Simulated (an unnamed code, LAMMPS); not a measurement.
# Charge trapping in glassy 77SiO2-6B2O3-8CaO-8MgO (mol %) (142 atoms), part 2 of 4

Does an extra electron or hole in glassy 77SiO2-6B2O3-8CaO-8MgO (mol %) (142 atoms) stay spread out, or do the atoms trap it?

unnamed code; Kohn-Sham DFT, PBE, PAW (set soft_2), plane waves.

The cell: 37 Si, 6 B, 4 Ca, 4 Mg and 91 O. The quench rate of 300 K/ps far exceeds what a furnace or splat quench reaches. The starting topology of bonds comes from the classical model. Only the Γ point is sampled, in a cell whose shortest periodic width is 12 Å.

So far. Step 2 (Single point at the start): The r.m.s. force at the start is 1.00 eV/Å. Step 3 (Relaxation): The relaxation converged after 21 steps, 11.1 eV below its start, with a largest force component of 0.019 eV/Å.

## 4. Single point at the relaxed geometry

One more single point at the end of the walk gives the fuller output and checks the residual forces.

Contents of input.yaml:

```yaml
crystal:
  lattice:
    - [12.44024, 0.0, 0.0]
    - [0.0, 12.44024, 0.0]
    - [0.0, 0.0, 12.44024]
  atoms:
    - { symbol: Si, position: [0.37283, 0.74572, 0.72478] }
    - { symbol: Si, position: [0.21311, 0.00956, 0.34983] }
    - { symbol: Si, position: [0.28687, 0.70026, 0.14095] }
    - { symbol: Si, position: [0.38115, 0.37324, 0.91832] }
    - { symbol: Si, position: [0.99172, 0.96074, 0.01723] }
    - { symbol: Si, position: [0.76356, 0.61082, 0.91548] }
    [... 130 atom lines left out ...]
    - { symbol: O, position: [0.9876, 0.06012, 0.93446] }
    - { symbol: O, position: [0.80369, 0.4057, 0.36191] }
    - { symbol: O, position: [0.06426, 0.32327, 0.68374] }
    - { symbol: O, position: [0.03701, 0.7479, 0.23495] }
    - { symbol: O, position: [0.78964, 0.90562, 0.58797] }
    - { symbol: O, position: [0.98632, 0.15646, 0.77373] }
kpoints:
  mp_grid: { grid: [1, 1, 1] }
hamiltonian:
  xc: pbe
scf:
  occupations: { method: fixed }
output:
  forces: true
  stress: true
  populations: intrinsic
  dos:
    method: { smearing: { sigma: 0.08 } }
    de: 0.1
    projected: { site_lists: { B: [B], Ca: [Ca], Mg: [Mg], O: [O], Si: [Si] } }
  eigenvalues: true
  write_density: true
  write_potential: true
  volumetric_format: npy
  elf: true
```

On the command line:

```sh
> dft run input.yaml --threads 4 --pin off --max-ram 15872MiB --backend cpu --events-out ev --progress --plain --runs-dir out
```

Numbers of over 12 decimals in the logs are rounded to 6 here.

Log:

```text
[...]
Crystal: 142 atoms, lattice volume = 1925.246 Å³
Basis set: ecut = 420 eV, 37561 PW (Γ), exchange–correlation on 180×180×180 points (8 copies of the dense FFT grid, shifted against one another)
Bands: 538, of which v1, the nominal top of the filled ones, is band 396 counted from 1 (395 counted from 0)
Symmetry: 1 space group operations
[...]
k-points: 1
[...]
SCF iter   1: F=—  HF=-91212.140121 eV  |F-HF|=—  |Δ(HF+E_count)|=         —  Δρ=2.16e-3  dr2=1.38e-1  ethr=1.77e-3  ⟨swp⟩=5.0  Hψ=2097  notcnv=0  defer=139
[...]
SCF iter   9: F=-91212.137970 eV  HF=-91212.137970 eV  |F-HF|=2.46e-8  |Δ(HF+E_count)|=   1.24e-8  Δρ=2.25e-6  dr2=9.56e-8  ethr=1.26e-11  ⟨swp⟩=22.0  Hψ=5843  notcnv=0
SCF 1 converged in 9 iterations: F = -91212.137970 eV  dr2 = 9.56e-8
[...]
WARN: The input density's exchange-correlation potential varies sharply where the density is thin. Do not read a vacuum level from v_tot or v_xc, or from such a field of the output density. On a cell that repeats whose density bears no net charge and no dipole along the vacuum's axis use v_es (v_loc + v_h of the components); [...]
SCF converged after 9 iterations
Free energy (F): -91212.137970 eV
[...]
Internal energy: -91212.137970 eV  (E = F + TS)
E sigma→0 (E₀):  -91212.137970 eV
Fermi energy:    3.114658 eV
[...]
--- Forces (eV/Å), atoms counted from 1 ---
  atom   1  Si     0.00461766    -0.00466261     0.00522118
  atom   2  Si    -0.00268729     0.00684845    -0.00752256
  atom   3  Si     0.00369028     0.00157916    -0.00101080
  atom   4  Si    -0.00509143     0.00194690     0.01303405
  atom   5  Si    -0.00506879     0.00134633    -0.00050529
  atom   6  Si     0.00323351    -0.00259694     0.00177256
  atom   7  Si    -0.00430674    -0.00287498    -0.00572433
  atom   8  Si     0.00474274     0.00411941     0.00323202
  atom   9  Si    -0.00391673    -0.00549941    -0.00351996
  atom  10  Si    -0.00017086    -0.00387415     0.00272682
  atom  11  Si    -0.00195395     0.00213822    -0.00706021
  atom  12  Si    -0.00587446     0.00245475    -0.00406481
  atom  13  Si     0.00640864     0.00692132    -0.00211395
  atom  14  Si    -0.00724204     0.00156276     0.00012803
[...]
atom 141  O     -0.00532871    -0.00513491    -0.00622099
  atom 142  O      0.00017602    -0.00099080    -0.00250966
  max |Σ_I F_I| component: 1.31e-4 eV/Å
--- Stress (GPa, compression-positive) ---
        0.473656       0.985087       0.705354
        0.985088       0.170862      -0.608299
        0.705355      -0.608303       2.381080
  P = ⅓ Tr σ = 1.0085 GPa (10.085 kbar)
--- Band table (eV) ---
[...]
--- intrinsic populations: 142 sites ---
  site symbol       q [e]
     0     Si      2.2240
     1     Si      2.3235
     2     Si      2.2596
[...]
141      O      6.6593
  spilling = -0.000000 (of n_electrons = 792.000000)
```

It took 59 s on 4 threads of Arm Neoverse V1, shared host; peak memory 3 GiB; 3.8 min of CPU time.

The program notes that the exchange-correlation potential is rough where the density is thin.

The run gave:

| Item | Value |
| --- | --- |
| free energy | -91212.1380 eV |
| free energy per atom | -642.3390 eV/atom |
| SCF cycles | 9 |
| pressure | 1.009 GPa |
| r.m.s. force component | 0.00437 eV/Å |
| longest force | 0.02052 eV/Å |
| Fermi energy | 3.115 eV |
| gap (highest filled to lowest empty level) | 4.027 eV |

Intrinsic-atomic-orbital charges by element and coordination:

```
element  coordination  atoms  mean charge (e)  spread  least    most
      B           all      6            0.613  0.0335  0.556   0.641
      B             3      4            0.636  0.0081  0.622   0.641
      B             4      2            0.568  0.0122  0.556   0.580
     Ca           all      4             1.79  0.0167   1.77    1.81
     Ca             3      1             1.81       0   1.81    1.81
     Ca             4      1             1.78       0   1.78    1.78
     Ca             5      2             1.79  0.0149   1.77    1.80
     Mg           all      4             1.64  0.0053   1.63    1.65
     Mg             4      1             1.65       0   1.65    1.65
     Mg             5      3             1.64  0.0061   1.63    1.65
      O           all     91           -0.893   0.142  -1.20  -0.607
      O             2     71           -0.863   0.110  -1.19  -0.607
      O             3     18           -0.979   0.182  -1.20  -0.727
      O             4      2            -1.18  0.0104  -1.19   -1.17
     Si           all     37             1.72  0.0411   1.61    1.78
```

Density of states as counts of states in windows of 1 eV (from the Fermi level), total and the larger projections:

```
from (eV)  to (eV)  total    O p  Si p   O s
      -18      -17   32.2    0.4   4.3  25.2
      -17      -16    7.3    0.1   0.9   5.7
      -16      -15    5.2    0.1   0.6   3.8
      -15      -11    0.0    0.0   0.0   0.0
      -11      -10    2.7    1.8   0.1   0.1
      -10       -9   18.9   12.7   0.7   0.7
       -9       -8   25.8   17.6   1.7   1.1
       -8       -7   26.8   19.1   3.0   0.9
       -7       -6   53.2   39.9   8.9   0.7
       -6       -5   35.2   27.2   5.3   0.7
       -5       -4   51.7   41.8   4.4   2.5
       -4       -3   87.5   76.6   4.9   2.8
       -3       -2  106.1   98.4   3.0   1.7
       -2       -1  105.6  101.0   1.6   0.9
       -1        0   31.4   30.0   0.6   0.2
        0        1    0.9    0.8   0.0   0.0
        1        3    0.0    0.0   0.0   0.0
        3        4    1.1    0.0   0.0   0.2
        4        5    3.2    0.2   0.2   0.4
```

The curve was stored every 0.100 eV, coarse against its broadening of 0.08 eV, so these counts are rough.

With fixed occupations the program's Fermi level is the highest filled level; weight inside the gap is the broadening of levels at its edges.

Between -26 and -18 eV lie 161 more states.

The stored curve holds about 752 of the 792 electrons; the rest, give or take the few that broadening carries across the Fermi level, lie in deeper levels below its range.

The levels nearest the highest filled one (over half full), pooled over k-points and spins:

```
level less the highest filled one (eV)  occupation
                                -0.384           2
                                -0.291           2
                                -0.247           2
                                -0.106           2
                               -0.0205           2
                                     0           2
                                  4.03           0
                                  4.97           0
                                  5.07           0
                                  5.26           0
                                  5.52           0
                                  5.62           0
```

ELF in the bc plane at fractional x = 0.394, with atoms of Si and B and Mg and O within 0.2 Å of it. It is the smooth field of the valence electrons, not physical close to the nuclei.

Values, 13 rows by 16 columns, each cell a mean:
```
0.06 0.06 0.08 0.17 0.57 0.46 0.18 0.59 0.56 0.14 0.22 0.26 0.04 0.03 0.28 0.35
0.20 0.67 0.74 0.21 0.20 0.43 0.28 0.20 0.15 0.39 0.62 0.36 0.04 0.04 0.02 0.01
0.31 0.75 0.75 0.25 0.41 0.79 0.63 0.12 0.09 0.72 0.69 0.66 0.26 0.52 0.26 0.02
0.45 0.32 0.26 0.09 0.21 0.46 0.31 0.19 0.09 0.24 0.43 0.29 0.29 0.60 0.23 0.27
0.80 0.40 0.09 0.70 0.71 0.46 0.30 0.63 0.47 0.08 0.50 0.73 0.47 0.10 0.05 0.56
0.36 0.38 0.26 0.62 0.66 0.43 0.29 0.48 0.27 0.17 0.63 0.65 0.54 0.42 0.57 0.33
0.44 0.78 0.76 0.25 0.49 0.24 0.05 0.10 0.26 0.24 0.27 0.47 0.24 0.73 0.67 0.54
0.17 0.46 0.36 0.51 0.64 0.73 0.26 0.57 0.48 0.11 0.71 0.80 0.44 0.30 0.43 0.17
0.68 0.22 0.03 0.31 0.62 0.44 0.28 0.35 0.25 0.05 0.25 0.38 0.14 0.01 0.20 0.69
0.57 0.37 0.49 0.24 0.06 0.49 0.79 0.56 0.06 0.10 0.63 0.69 0.50 0.03 0.10 0.46
0.20 0.71 0.64 0.70 0.08 0.43 0.78 0.68 0.11 0.15 0.69 0.69 0.55 0.03 0.14 0.22
0.09 0.43 0.67 0.31 0.22 0.23 0.15 0.10 0.02 0.03 0.18 0.24 0.08 0.03 0.19 0.25
0.21 0.03 0.04 0.24 0.78 0.72 0.20 0.31 0.28 0.06 0.48 0.63 0.10 0.08 0.61 0.75
```
Columns run along b (12.4 Å), rows up along c (12.4 Å). Atoms in or near the plane, at fractional coordinates: Si at (0.37, 0.92), Si at (0.37, 0.67), B at (0.77, 0.51), B at (0.22, 0.50), Mg at (0.55, 0.52), O at (0.71, 0.60), O at (0.70, 0.22), O at (0.15, 0.17), O at (0.88, 0.50), O at (0.65, 0.81), O at (0.28, 0.41), O at (0.26, 0.60).

Valence density in the bc plane at fractional x = 0.394, with atoms of Si and B and Mg and O within 0.2 Å of it. It is the smooth field of the valence electrons, not physical close to the nuclei.

Ten steps, logarithmic in the rise over the least value, from '0' (0 e/Å³) to '9' (19 e/Å³), each cell a mean:
```
10000000123332123321111111000001222
00000000012211122221111100000000000
00133210001121111111122210000000000
01366531001333210000246641000000000
02466521012454210000257752111110000
01233210002343210000135542123321000
22111000001222111000011221123321001
44210001222210122100000123221100013
44210013665321233210002466421000013
32210024776421223221012577531111112
12232223554210011257522455432344321
13456432332100000379831123324577532
12466533344210001146411344333566531
01233222577531112221012465421222210
11000002477532122221002354210000001
32100000234321122110001122100000123
43210000001122321000001122100000134
33222110000134542100002455310000023
21234542000135653100013677520000011
11247763100023432000002566310000011
01136653100001110000001222100000111
10012221011100000000000111000001121
10000000134321000000001221000012343
20000001245432111210011232100012343
```
Columns run along b (12.4 Å), rows up along c (12.4 Å). Atoms in or near the plane, at fractional coordinates: Si at (0.37, 0.92), Si at (0.37, 0.67), B at (0.77, 0.51), B at (0.22, 0.50), Mg at (0.55, 0.52), O at (0.71, 0.60), O at (0.70, 0.22), O at (0.15, 0.17), O at (0.88, 0.50), O at (0.65, 0.81), O at (0.28, 0.41), O at (0.26, 0.60).

The highest filled and lowest empty levels differ by 4.03 eV (at Γ alone); a semilocal functional tends to put such gaps too low. In a disordered cell it changes from sample to sample, and tail or defect levels can set it. Mean intrinsic-atomic-orbital charges: B +0.61, Ca +1.79, Mg +1.64, O -0.89, Si +1.72 e.

## 5. An extra electron, atoms held

The electron count changes by one with the atoms held: a vertical process, on a uniform background, with spin and a narrow Fermi–Dirac smearing. Its energy against the neutral cell hangs on the program's zero of potential.

Contents of input.yaml:

```yaml
crystal:
  lattice:
    - [12.44024, 0.0, 0.0]
    - [0.0, 12.44024, 0.0]
    - [0.0, 0.0, 12.44024]
  atoms:
    [... the 142 atom lines of step 4 ...]
total_charge: -1
kpoints:
  mp_grid: { grid: [1, 1, 1] }
hamiltonian:
  xc: pbe
scf:
  occupations: { method: fermi_dirac, width: 0.01 }
  lower_state_search: "off"
output:
  forces: true
  stress: true
  populations: true
  dos:
    method: { smearing: { sigma: 0.15 } }
    de: 0.1
    projected: { site_lists: { B: [B], Ca: [Ca], Mg: [Mg], O: [O], Si: [Si] } }
  eigenvalues: true
  write_density: true
  write_potential: true
  volumetric_format: npy
magnetization:
  spin_polarized: true
  initial_magnetization: 1
```

Log:

```text
[...]
Crystal: 142 atoms, lattice volume = 1925.246 Å³
Basis set: ecut = 420 eV, 37561 PW (Γ), exchange–correlation on 180×180×180 points (8 copies of the dense FFT grid, shifted against one another)
Bands: 539, of which v1, the nominal top of the filled ones, is band 397 counted from 1 (396 counted from 0)
Symmetry: 1 space group operations
[...]
k-points: 1
[...]
Starting moments: Σ|m| = 1 μB on 142 of 142 sites
[...]
SCF iter   1: F=—  HF=-91280.508410 eV  |F-HF|=—  |Δ(HF+E_count)|=         —  Δρ=5.49e-2 (↑5.49e-2 ↓5.45e-2)  dr2=2.48e2  dr2_m=2.33e-1  M=1.000 μB ∫|m|=1.049 μB  β_m=1.00  ethr=3.10e-3  ⟨swp⟩=11.0  Hψ=5312  notcnv=0  defer=241
[...]
spin=Collinear: Resta preconditioning applied to the charge; magnetization (m = ρ↑ − ρ↓) channel mixes plain (no charge-response kernel on spin).
SCF iter   2: F=—  HF=-91223.789780 eV  |F-HF|=—  |Δ(HF+E_count)|=         —  Δρ=2.88e-2 (↑2.88e-2 ↓2.78e-2)  dr2=7.66e1  dr2_m=3.23e-1  M=0.904 μB ∫|m|=1.164 μB  β_m=0.30  ethr=3.10e-3  ⟨swp⟩=3.5  Hψ=2041  notcnv=0  defer=263
[...]
SCF iter   8: F=—  HF=-91204.980763 eV  |F-HF|=—  |Δ(HF+E_count)|=   1.47e-2  Δρ=5.84e-4 (↑5.29e-4 ↓5.84e-4)  dr2=7.73e-3  dr2_m=3.46e-3  M=0.893 μB ∫|m|=0.918 μB  β_m=0.30  ethr=2.51e-6  ⟨swp⟩=4.0  Hψ=1599  notcnv=0  defer=270
[...]
spin-set hold released at iteration 8 (site moments contracting): the magnetisation degrees of freedom join the quasi-Newton model from the next iteration; the mixer history was flushed
SCF iter   9: F=—  HF=-91204.985087 eV  |F-HF|=—  |Δ(HF+E_count)|=   4.32e-3  Δρ=4.14e-4 (↑3.85e-4 ↓4.14e-4)  dr2=4.49e-3  dr2_m=1.77e-3  M=0.895 μB ∫|m|=0.921 μB  β_m=0.65  ethr=9.75e-7  ⟨swp⟩=3.0  Hψ=1586  notcnv=0  defer=270
SCF iter  10: F=—  HF=-91204.992288 eV  |F-HF|=—  |Δ(HF+E_count)|=   7.20e-3  Δρ=6.30e-5 (↑6.30e-5 ↓5.74e-5)  dr2=4.59e-4  dr2_m=8.37e-6  M=0.871 μB ∫|m|=0.900 μB  β_m=0.76  ethr=5.67e-7  ⟨swp⟩=4.5  Hψ=1637  notcnv=0  defer=270
[...]
SCF iter  16: F=—  HF=-91204.997800 eV  |F-HF|=—  |Δ(HF+E_count)|=   5.41e-7  Δρ=1.64e-6 (↑1.64e-6 ↓1.40e-6)  dr2=2.47e-7  dr2_m=2.47e-9  M=0.825 μB ∫|m|=0.852 μB  β_m=0.81  ethr=1.48e-10  ⟨swp⟩=3.0  Hψ=1583  notcnv=0  defer=270
SCF iter  17: F=-91204.997801 eV  HF=-91204.997801 eV  |F-HF|=1.32e-8  |Δ(HF+E_count)|=   1.15e-7  Δρ=7.14e-7 (↑7.14e-7 ↓6.59e-7)  dr2=3.50e-8  dr2_m=3.29e-10  M=0.823 μB ∫|m|=0.851 μB  ethr=1.26e-11  ⟨swp⟩=23.5  Hψ=10800  notcnv=0
SCF 1 converged in 17 iterations: F = -91204.997801 eV  dr2 = 3.50e-8
[...]
SCF converged after 17 iterations
Magnetization: 0.8234 μB (396.9117 up, 396.0883 down)
Absolute magnetization: 0.8514 μB (∫|ρ↑−ρ↓|, with the PAW one-centre terms)
[...]
Per-site moments (μB) at R_I (Å): [(0.000543315, 0.659629), (0.000482856, 0.656517), (0.000852297, 0.661651), (0.000564219, 0.662079), (0.000428338, 0.661467), [...]
Free energy (F): -91204.997801 eV
[...]
Internal energy: -91204.991828 eV  (E = F + TS)
E sigma→0 (E₀):  -91204.994814 eV
Entropy (-TS):   -0.005973 eV (-0.042 meV/atom)
Fermi energy:    7.158145 eV
[...]
Σ components = -91204.997801   (vs F -91204.997801, Δ=0.00e0)
--- Forces (eV/Å), atoms counted from 1 ---
  atom   1  Si     0.01595331    -0.09856928    -0.02751696
  atom   2  Si    -0.10377766     0.13520909    -0.12076371
  atom   3  Si    -0.04100873    -0.22288747     0.10746849
  atom   4  Si    -0.04243194     0.00808115     0.07413329
[...]
atom 142  O     -0.04643101    -0.06211663     0.02571485
  max |Σ_I F_I| component: 1.10e-4 eV/Å
--- Stress (GPa, compression-positive) ---
        0.687380       0.940632       0.663551
        0.940634       0.402091      -0.608335
        0.663552      -0.608340       2.578270
  P = ⅓ Tr σ = 1.2226 GPa (12.226 kbar)
--- Band table (eV) ---
[...]
--- Löwdin populations: 142 sites ---
  site symbol       q [e]    m [muB]
     0     Si      2.2121     0.0053
     1     Si      2.3097     0.0037
     2     Si      2.2527     0.0099
[...]
141      O      6.5787     0.0008
  spilling = 0.013032 (of n_electrons = 793.000000)
```

Elapsed: 2.6 min, on 4 threads; peak memory 5.1 GiB; 10 min of CPU time.

An extra electron, atoms held: the energy stands 7.14 eV above that of the reference, with a moment of 0.82 μB.

The levels nearest the highest filled one (over half full), pooled over k-points and spins:

```
level less the highest filled one (eV)  occupation
                                 -4.04           1
                                 -4.00           1
                                    -4           1
                                     0       0.912
                                0.0467       0.088
                                 0.931           0
                                  1.04           0
                                  1.05           0
```

Spin density in the bc plane at fractional x = 0.394, with atoms of Si and B and Mg and O within 0.2 Å of it.

Ten even steps from '0' (-0.29 × 1e-3 e/Å³) to '9' (6.77 × 1e-3 e/Å³), each cell a mean:
```
00000001000000000000000000000011000
00000001112210000001111100000000000
00000000112210111111110000000000000
00013100000000011111001100000000000
00012100000010001110002200110000000
00000000000000000000000000000000000
00000000000000010000000111000000000
00000000000000000000000000000000000
00000000011000000000000011000000000
00000000033000000000000153000000000
10000000000000000000000010000000001
10000000000000111000000000000032001
10011000000000111000000000010011001
00000000006300110000100010000000000
00000000019401210000100000000000000
00000000000012321000111000000000000
00000000001111000011111000000000000
00000000011101310011100120000000000
00001100011004940011100590000000000
00002310001000101222110130000000000
00000000000011112332211000000000000
00000000000001122322111000000000000
00000000000000111111100000000000000
00000000000000000000000000000010000
```
Columns run along b (12.4 Å), rows up along c (12.4 Å). Atoms in or near the plane, at fractional coordinates: Si at (0.37, 0.92), Si at (0.37, 0.67), B at (0.77, 0.51), B at (0.22, 0.50), Mg at (0.55, 0.52), O at (0.71, 0.60), O at (0.70, 0.22), O at (0.15, 0.17), O at (0.88, 0.50), O at (0.65, 0.81), O at (0.28, 0.41), O at (0.26, 0.60).

(Continued in part 3 of 4.)

[Logs are printed without paths, hosts, clocks, repeated set-up lines and the standing remarks that a program may print on its own settings, such as how far it seeks lower states.]

[Hosts, paths, dates, database ids (printed as entryN), source tags and the programs' standing remarks are cut or masked in the printed files.]
